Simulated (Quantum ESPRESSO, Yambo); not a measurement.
WSeS (2H monolayer (Janus)), treated twice.

The cell holds 3 atoms: 1 W, 1 S and 1 Se. Cell: a = 3.253 Å, b = 3.253 Å, c = 16.000 Å, α = 90.0°, β = 90.0°, γ = 120.0°. Vacuum lies along c.

```
W S Se
1.0
     3.25273    0.00000    0.00000
    -1.62637    2.81695    0.00000
     0.00000    0.00000   16.00000
W S Se
1 1 1
Direct
  0.33333 0.66667 0.50369
  0.66667 0.33333 0.59974
  0.66667 0.33333 0.39657
```

The structure was relaxed with PBE. The runs that relaxed it are not among those shown. Spin-orbit coupling is left out unless a run names it.

The first (Yambo, G0W0 on PBE, norm-conserving files, 6×6×1 mesh, 101 bands, screening to 108.8 eV, Godby-Needs plasmon pole) moved the gap on the mesh from 1.70 eV to 2.66 eV.

Q: What gap does the second give (Yambo, G0W0 on PBE with spin-orbit coupling, norm-conserving files, 6×6×1 mesh, 100 bands, screening to 68 eV, Godby-Needs plasmon pole)?

2.40 eV, that is −0.25 eV from the first. Spin-orbit coupling splits the edge states.

In the G0W0 run levels were corrected at 2 k points alone, so a gap called «on the mesh» is the least over those, and an edge elsewhere would be missed.

Wall times in the study that this comes from, which may hold more runs than are used here (WSeS, 3 atoms, cutoff 104 Ry), all on 4 MPI ranks of Arm Neoverse V1, shared host:

| program | run | level | k-mesh | bands | wall time |
| --- | --- | --- | --- | --- | --- |
| Quantum ESPRESSO's pw.x | SCF | PBE | 12×12×1 | – | 51 s |
| Quantum ESPRESSO's pw.x | states at fixed density | PBE | 6×6×1 | 101 | 38 s |
| Quantum ESPRESSO's pw.x | SCF | PBE, spin-orbit | 12×12×1 | – | 4.5 min |
| Quantum ESPRESSO's pw.x | states at fixed density | PBE, spin-orbit | 6×6×1 | 202 | 3.7 min |

Each time is that of one step. Some steps read the files of earlier runs, which need not all be listed here.

[Paths, hosts, dates, memory and timing lines, banners, echoed tables and standing remarks are left out of the program output.]

[Logs are printed without paths, hosts, clocks, repeated set-up lines and the standing remarks that a program may print on its own settings, such as how far it seeks lower states.]

[Runs of the session that timed out or met a known fault of the program may be left out.]

[Hosts, paths, dates, database ids (printed as entryN), source tags and the programs' standing remarks are cut or masked in the printed files.]

[This study's Quantum ESPRESSO runs used version 7.5.]
